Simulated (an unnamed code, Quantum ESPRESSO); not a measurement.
# STM maps of black arsenene, 1 layer, part 4 of 4

Wanted: constant-height and constant-current maps of black arsenene, 1 layer.

Quantum ESPRESSO 7.5; plane-wave DFT, PBE, GBRV ultrasoft pseudopotentials; geometry and cross-check by the unnamed code with PAW datasets.

So far. Step 2 (Relaxation with the unnamed code): The relaxation lowers the energy by 87 meV an atom. Step 4 (Electrostatic potential): The vacuum is flat to 0.1 meV/Å, so its level is well defined. Inside the slab the curve depends on the local part of the pseudopotentials; only the vacuum level has a meaning of its own.

**10. Cross-check with the unnamed code**

A second code with its own PAW datasets, on the same atoms.

Level of this step: plane-wave DFT, PBE, unnamed-code PAW (unnamed code).

Contents of input.yaml:

```yaml
crystal:
  lattice:
    - [4.75, 0.0, 0.0]
    - [0.0, 3.68, 0.0]
    - [0.0, 0.0, 18.48]
  atoms:
    - { symbol: As, position: [0.0712383317, 0.0, 0.435164282] }
    - { symbol: As, position: [0.4287854636, 0.5, 0.4351653632] }
    - { symbol: As, position: [0.9287616683, 0.0, 0.564835718] }
    - { symbol: As, position: [0.5712145364, 0.5, 0.5648346368] }
kpoints:
  mp_grid: { grid: [14, 18, 1] }
hamiltonian:
  xc: pbe
scf:
  occupations: { method: fermi_dirac, width: 0.05 }
  convergence: { dr2_threshold: 1.0e-08 }
output:
  band_densities:
    - { e_range: [-1.0, 0.0] }
    - { e_range: [0.0, 1.0] }
    - { e_range: [-0.3, 0.0] }
    - { e_range: [0.0, 2.2] }
  write_potential: true
  write_density: true
  volumetric_format: npy
```

The run is started by

```sh
$ dft run input.yaml --threads 4 --pin off --max-ram 8192MiB --backend cpu --events-out ev --progress --plain --runs-dir out
```

Numbers of over 12 decimals in the logs are rounded to 6 here.

What it wrote:

```text
[...]
Crystal: 4 atoms, lattice volume = 323.030 Å³
Basis set: ecut = 420 eV, 6263 PW (Γ)
Bands: 36, of which v1, the nominal top of the filled ones, is band 30 counted from 1 (29 counted from 0)
Symmetry: 4 space group operations
[...]
k-points: 80 of 252
[...]
SCF iter   1: F=—  HF=-19424.388677 eV  |F-HF|=—  |Δ(HF+E_count)|=         —  Δρ=1.13e-3  dr2=6.86e-3  ethr=1.77e-3  ⟨swp⟩=7.2  Hψ=12127  notcnv=0
[...]
SCF iter   6: F=-19424.390023 eV  HF=-19424.390023 eV  |F-HF|=4.17e-9  |Δ(HF+E_count)|=   1.70e-7  Δρ=9.57e-7  dr2=2.69e-9  ethr=1.67e-11  ⟨swp⟩=8.2  Hψ=10388  notcnv=0
SCF 1 converged in 6 iterations: F = -19424.390023 eV  dr2 = 2.69e-9
[...]
NSCF: frozen V_eff on 67 k-points
[...]
SCF converged after 6 iterations
Free energy (F): -19424.390023 eV
[...]
Internal energy: -19424.390015 eV  (E = F + TS)
E sigma→0 (E₀):  -19424.390019 eV
Entropy (-TS):   -0.000008 eV (-0.002 meV/atom)
Fermi energy:    -0.275206 eV
[...]
--- Band table (eV; the first three rows and the last of 80) ---
  k-point 0: bands = [... 26 lower, -3.3487, -2.2336, -1.8057, -0.7794, 0.1238, 1.4269, 1.8488, 2.5140, ... 2 higher]
  k-point 1: bands = [... 26 lower, -3.4794, -2.2161, -1.9505, -0.7999, 0.1521, 1.6595, 2.0280, 2.3201, ... 2 higher]
  k-point 2: bands = [... 26 lower, -3.7898, -2.2759, -2.1679, -0.8647, 0.2360, 1.8484, 2.2642, 2.3938, ... 2 higher]
  k-point 79: bands = [... 26 lower, -4.5544, -4.5543, -2.0315, -2.0312, 1.8904, 1.8908, 3.5509, 3.5510, ... 2 higher]
--- Band densities, each state counted as filled ---
  window                                       electrons  max residual (eV)  cut levels
  e_range: [-1, 0]                              0.515873             1.1e-5           0
  e_range: [0, 1]                               0.944444             4.9e-4           0
  e_range: [-0.3, 0]                            0.000000                  -           0
  e_range: [0, 2.2]                             4.690476             1.7e-4           0
```

It took 15 s on 4 threads of Arm Neoverse V2, shared host; peak memory 1.2 GiB; 59 s of CPU time.

Numbers from this step:

| Quantity | Value |
| --- | --- |
| free energy | -19424.3900 eV |
| Fermi energy | -0.2752 eV |
| gap by band count | 0.8001 eV |
| corrugation, -1 to 0 eV, current set at 2.5 Å | 1.062 Å |
| corrugation, -1 to 0 eV, current set at 3.5 Å | 0.6555 Å |
| decay constant κ of the states from -1 to 0 eV (the density falls as exp(−2κz)) | 1.274 Å⁻¹ |
| apparent barrier height (κ/0.512)², -1 to 0 eV | 6.181 eV |
| corrugation, 0 to 1 eV, current set at 2.5 Å | 0.4983 Å |
| corrugation, 0 to 1 eV, current set at 3.5 Å | 0.2415 Å |
| decay constant κ of the states from 0 to 1 eV (the density falls as exp(−2κz)) | 0.9493 Å⁻¹ |
| apparent barrier height (κ/0.512)², 0 to 1 eV | 3.434 eV |
| corrugation, 0 to 2.2 eV, current set at 2.5 Å | 0.5065 Å |
| corrugation, 0 to 2.2 eV, current set at 3.5 Å | 0.2401 Å |
| decay constant κ of the states from 0 to 2.2 eV (the density falls as exp(−2κz)) | 0.9409 Å⁻¹ |

Tip height over the top atom over a1 and a2. Window -1 to 0 eV about the Fermi level; constant current, set by the mean density at 2.5 Å.

Ten even steps from '0' (1.75 Å) to '9' (2.81 Å):
```
99988765320002233333234567889999
99988764310012344444334567889999
99887654311123455555444567788999
98887654211234566666555566788899
88876543212345667776665556778888
87766532123456777777766555677788
77665432234567788888776655566777
66654321235677888988877655556666
55543211245678899999887765445555
54432101346778999999988765444445
43321002356788999999988765433344
33210002356788999999988765432333
33210002356788999999988765432333
43321002356788999999988765433344
54432101346778999999988765444445
55543211245678899999887765445555
66654321235677888988877655556666
77665432234567788888776655566777
87766532123456777777766555677788
88876543212345667776665556778888
98887654211234566666555566788899
99887654311123455555444567788999
99988764310012344444334567889999
99988765320002233333234567889999
99988765320001233332234567899999
```
Columns: a1 from 0 to 0.969; rows upwards: a2 from 0 to 0.96.

Tip height over the top atom over a1 and a2. Window -1 to 0 eV about the Fermi level; constant current, set by the mean density at 3.5 Å.

Ten even steps from '0' (3.04 Å) to '9' (3.70 Å):
```
99887643100012345566667788999999
99876543100013445666677788899999
98876542100123456666777788899999
88776532101234566777777778889999
88765431001245667777777778888888
87665321012345677888888777888888
77654311012456778888888877778887
66543210123456788999888877777777
65542100124567889999998887777776
55432100124567899999998887776666
54321000134577899999998887766665
54321000134678899999999887766665
54321000134678899999999887766665
54321000134577899999998887766665
55432100124567899999998887776666
65542100124567889999998887777776
66543210123456788999888877777777
77654311012456778888888877778887
87665321012345677888888777888888
88765431001245667777777778888888
88776532101234566777777778889999
98876542100123456666777788899999
99876543100013445666677788899999
99887643100012345566667788999999
99887643100012345566667788999999
```
Columns: a1 from 0 to 0.969; rows upwards: a2 from 0 to 0.96.

**11. Self-consistent run, with conv_thr = 1e-10**

How much does a setting matter? One run is repeated with a change.

Level of this step: plane-wave DFT, PBE, GBRV ultrasoft pseudopotentials (Quantum ESPRESSO 7.5).

Contents of scf.w0.in:

```
&control
  prefix = 'scf.w0'
  outdir = './out'
  pseudo_dir = './pseudo'
  calculation = 'scf'
  tprnfor = .true.
/
&system
  ibrav = 0
  nat = 4
  ntyp = 1
  ecutwfc = 40
  ecutrho = 200
  occupations = 'smearing'
  smearing = 'gaussian'
  degauss = 0.01
/
&electrons
  conv_thr = 1e-10
  mixing_beta = 0.4
  electron_maxstep = 120
  mixing_mode = 'local-TF'
/
ATOMIC_SPECIES
  As  74.9216  as_pbe_v1.uspp.F.UPF
CELL_PARAMETERS angstrom
  4.75000000000000 0.00000000000000 0.00000000000000
  0.00000000000000 3.68000000000000 0.00000000000000
  0.00000000000000 0.00000000000000 18.48000000000000
ATOMIC_POSITIONS crystal
  As  0.071238331714 -0.000000000000 0.435164282021
  As  0.428785463578 0.500000000000 0.435165363160
  As  0.928761668286 -0.000000000000 0.564835717979
  As  0.571214536422 0.500000000000 0.564834636840
K_POINTS automatic
  8 8 1 0 0 0
```

The run is started by

```sh
$ OMP_NUM_THREADS=1 mpirun -n 4 pw.x -nk 4 -in scf.w0.in > scf.w0.out
```

What it wrote:

```text
[banner, memory and clock lines left out]
Program PWSCF v.7.5 starts
[citation notice left out]

[...]
Message from routine setup:
[...]
bravais-lattice index     =            0
     lattice parameter (alat)  =       8.9762  a.u.
     unit-cell volume          =    2179.9172 (a.u.)^3
     number of atoms/cell      =            4
     number of atomic types    =            1
     number of electrons       =        20.00
     number of Kohn-Sham states=           14
     kinetic-energy cutoff     =      40.0000  Ry
     charge density cutoff     =     200.0000  Ry
     scf convergence threshold =      1.0E-10
     mixing beta               =       0.4000
     number of iterations used =            8  local-TF  mixing
     Exchange-correlation= SLA  PW   PBE  PBE
                           (   1   4   3   4   0   0   0)

[...]
PseudoPot. # 1 for As read from file:
     ./pseudo/as_pbe_v1.uspp.F.UPF
     Pseudo is Ultrasoft + core correction, Zval =  5.0
     Generated by new atomic code, or converted to UPF format
     Using radial grid of  875 points,  6 beta functions with:
                l(1) =   0
                l(2) =   0
                l(3) =   1
                l(4) =   1
                l(5) =   2
                l(6) =   2
     Q(r) pseudized with  8 coefficients,  rinner =    1.300   1.300   1.300
                                                       1.300   1.300

     atomic species   valence    mass     pseudopotential
     As                5.00    74.92160     As( 1.00)

      4 Sym. Ops., with inversion, found

[...]
number of k points=    25  Gaussian smearing, width (Ry)=  0.0100
[...]
Dense  grid:   104211 G-vectors     FFT dimensions: (  45,  32, 160)

     Smooth grid:    74331 G-vectors     FFT dimensions: (  40,  27, 144)

     Initial potential from superposition of free atoms

     starting charge      19.9990, renormalised to      20.0000

     negative rho (up, down):  1.738E-04 0.000E+00
     Starting wfcs are   16 randomized atomic wfcs

     Self-consistent Calculation

     iteration #  1     ecut=    40.00 Ry     beta= 0.40
     Davidson diagonalization with overlap
     ethr =  1.00E-02,  avg # of iterations =  2.2

     Threshold (ethr) on eigenvalues was too large:
     Diagonalizing with lowered threshold

     Davidson diagonalization with overlap
     ethr =  2.05E-04,  avg # of iterations =  2.5

     negative rho (up, down):  7.041E-06 0.000E+00

     total energy              =    -161.07885735 Ry
     estimated scf accuracy    <       0.04085949 Ry

     iteration #  2     ecut=    40.00 Ry     beta= 0.40
[...]
negative rho (up, down):  1.002E-07 0.000E+00

[...]
total energy              =    -161.07523265 Ry
     estimated scf accuracy    <       0.02206755 Ry

     iteration #  3     ecut=    40.00 Ry     beta= 0.40
[...]
total energy              =    -161.07555491 Ry
     estimated scf accuracy    <       0.00238581 Ry

     iteration #  4     ecut=    40.00 Ry     beta= 0.40
[...]
total energy              =    -161.07545104 Ry
     estimated scf accuracy    <       0.00101247 Ry

     iteration #  5     ecut=    40.00 Ry     beta= 0.40
[...]
total energy              =    -161.07553131 Ry
     estimated scf accuracy    <       0.00042425 Ry

     iteration #  6     ecut=    40.00 Ry     beta= 0.40
[...]
negative rho (up, down):  5.697E-04 0.000E+00

[...]
total energy              =    -161.07553830 Ry
     estimated scf accuracy    <       0.00014602 Ry

[...]
iteration # 11     ecut=    40.00 Ry     beta= 0.40
[...]
negative rho (up, down):  4.042E-04 0.000E+00

[...]
total energy              =    -161.07567915 Ry
     estimated scf accuracy    <       0.00000004 Ry

     iteration # 12     ecut=    40.00 Ry     beta= 0.40
[...]
negative rho (up, down):  4.095E-04 0.000E+00

[...]
total energy              =    -161.07567920 Ry
     estimated scf accuracy    <       0.00000001 Ry

     iteration # 13     ecut=    40.00 Ry     beta= 0.40
[...]
negative rho (up, down):  4.093E-04 0.000E+00

[...]
total energy              =    -161.07567921 Ry
     estimated scf accuracy    <          2.7E-10 Ry

     iteration # 14     ecut=    40.00 Ry     beta= 0.40
[...]
negative rho (up, down):  4.094E-04 0.000E+00

[...]
End of self-consistent calculation

          k = 0.0000 0.0000 0.0000 (  9257 PWs)   bands (ev):

   -15.4805 -13.3893 -10.7454  -7.6743  -6.1074  -5.2153  -4.1952  -3.0633
    -2.6467  -1.6054  -0.7112   0.5747   1.0109   1.6901

          k = 0.0000 0.1613 0.0000 (  9288 PWs)   bands (ev):

   -15.3331 -13.2324 -10.9014  -7.9066  -5.9793  -5.0799  -4.7290  -3.2086
    -2.9826  -1.7153  -0.5695   0.8812   1.6083   1.6432

[...]
the Fermi energy is    -1.0974 ev

!    total energy              =    -161.07567921 Ry
     estimated scf accuracy    <          5.6E-11 Ry
     smearing contrib. (-TS)   =      -0.00000006 Ry
     internal energy E=F+TS    =    -161.07567915 Ry

     The total energy is F=E-TS. E is the sum of the following terms:
     one-electron contribution =    -252.27443613 Ry
     hartree contribution      =     130.46462144 Ry
     xc contribution           =    -126.03066943 Ry
     ewald contribution        =      86.76480497 Ry

     convergence has been achieved in  14 iterations

     negative rho (up, down):  4.094E-04 0.000E+00

     Forces acting on atoms (cartesian axes, Ry/au):

     atom    1 type  1   force =    -0.00204614    0.00000000   -0.00203678
     atom    2 type  1   force =     0.00204039    0.00000000   -0.00204824
     atom    3 type  1   force =     0.00204614    0.00000000    0.00203678
     atom    4 type  1   force =    -0.00204039    0.00000000    0.00204824

     Total force =     0.005778     Total SCF correction =     0.000012

[...]
```

Hardware: 4 MPI ranks.

Beside the run it was changed from:

```
        quantity   this run  unchanged run  difference
free energy (eV)  -2191.546      -2191.546     -2.7e-7
  SCF iterations         14             11
```

The free energy moves by -6.8e-05 meV an atom.

**12. Results**

* corrugation, -1 to 0 eV, current set at 2.5 Å: 1.06 Å
* corrugation, -1 to 0 eV, current set at 3.5 Å: 0.74 Å
* corrugation, 0 to 1 eV, current set at 2.5 Å: 0.49 Å
* corrugation, 0 to 1 eV, current set at 3.5 Å: 0.25 Å
* corrugation, 0 to 2.2 eV, current set at 2.5 Å: 0.50 Å
* corrugation, 0 to 2.2 eV, current set at 3.5 Å: 0.24 Å

In words: The largest range of heights, 1.06 Å, belongs to the window -1 to 0 eV. For filled states (-1 to 0 eV) the brightest point lies 0.2 Å, in the plane, from a top As atom, and the map's contrast (largest over least) is 12. For empty states (0 to 1 eV) the brightest point lies 0.6 Å, in the plane, from a top As atom, and the map's contrast (largest over least) is 2.2. A free electron at the Fermi level would decay with κ = 0.512 √4.20 = 1.05 1/Å; the first window decays with 1.31 1/Å, as deeper states and momentum along the surface both add to κ. Corrugations from the two codes differ by at most 0.09 Å. The images are Tersoff-Hamann maps for an s-wave tip at heights below those of a real microscope, with no tip-induced band bending. The Fermi level lies inside the gap, where the smearing puts it; windows count from there.

[Logs are printed without paths, hosts, clocks, repeated set-up lines and the standing remarks that a program may print on its own settings, such as how far it seeks lower states.]

[Hosts, paths, dates, database ids (printed as entryN), source tags and the programs' standing remarks are cut or masked in the printed files.]

[Maps of the electrostatic potential energy from the unnamed code leave out the sawtooth potential of an applied field or a dipole correction, so their vacuum need not be flat; planar profiles and work functions include it.]
